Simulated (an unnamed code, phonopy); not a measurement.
# AgBi2 (hypothetical): B_T against temperature, fitted and tested on a withheld row

System: AgBi2 (hypothetical), 2 Bi and 1 Ag in the cell, space group Fm-3m. Cell as run: a = 4.925, b = 4.925, c = 4.925 Å, angles 60.0, 60.0, 60.0°, 3 atoms. From the study “AgBi2 (hypothetical, Fm-3m): a volume series of phonon spectra”.

Method: DFT PBEsol, scalar-relativistic, plane waves, PAW (unnamed code). Settings shared by all rows: cutoff 420 eV. The q-mesh is coarse, and the expansion can converge slowly with it.

Phonopy-qha, vinet fit of F(V) at each temperature; no electronic free energy.

The table, with one value held back:

```tsv
temperature (K)	B_T (GPa)
100	63.19
150	62.26
200	61.30
250	60.32
300	59.32
350	58.31
400	57.27
450	56.21
500	55.14
550	54.04
600	52.93
650	?
700	50.63
```

**Question.** Choose a law, fit it, and give the withheld B_T (temperature = 650 K).

**Law.** Once most modes are excited, both the growth of the volume and the vibrations' own part of the curvature go almost in proportion to T, so B_T is close to a straight line. Only rows from 300 K up are used. In symbols, B_T = c0 + c1 τ, τ = T/100 K, with B_T in GPa.

**Fit.** Least squares on 8 rows: the means are 4.8125 for τ and 55.4813 for the value; the sums about the means are Sxx = 12.4688 and Sxy = -27.0481. So c1 = Sxy/Sxx = -2.1693 and c0 = 55.4813 − c1 × 4.8125 = 65.9209.

```tsv
temperature (K)	τ	computed	fit	computed − fit
300	3	59.32	59.413	-0.093
350	3.5	58.31	58.328	-0.018
400	4	57.27	57.244	0.026
450	4.5	56.21	56.159	0.051
500	5	55.14	55.074	0.066
550	5.5	54.04	53.990	0.050
600	6	52.93	52.905	0.025
700	7	50.63	50.736	-0.106
```

The modulus falls by 2.17 GPa for each 100 K, 3.7 % of its value at 300 K.

**Prediction.** At temperature = 650 K, τ = 6.5, so the law predicts 51.820 GPa. The computed value is 51.79 GPa, 0.030 below the prediction (0.1 % of it). The row lies between fitted rows, so this is an interpolation. The miss is smaller than the rms residual of the fit, 0.062.

Measured cost of this study's runs, whether or not they are used above (unnamed code, PBEsol, AgBi2, 3 atoms, cutoff 420 eV), all on 4 threads of AMD EPYC 7R13 (Zen 3), shared host:

| run | k-mesh | q-mesh | runs | wall time |
| --- | --- | --- | --- | --- |
| SCF | 6×6×6 | – | 1 | 1.8 s |
| cell relaxation | 12×12×12 | – | 1 | 11 s |
| cell relaxation | 10×10×10 | – | 2 | 3 to 5.5 s each |
| DFPT phonons | 10×10×10 | 2×2×2 | 6 | 68 to 78 s each |
| SCF | 10×10×10 | – | 5 | 1.4 to 1.7 s each |

[Logs are printed without paths, hosts, clocks, repeated set-up lines and the standing remarks that a program may print on its own settings, such as how far it seeks lower states.]

[Hosts, paths, dates, database ids (printed as entryN), source tags and the programs' standing remarks are cut or masked in the printed files.]

[A step with changed settings may run another functional than the one named; its input shows which.]

[Pressures of single members of a volume series are the stress at the run's cutoff; with an incomplete basis they can lie off −dE/dV of the same runs, and they are not shown converged.]
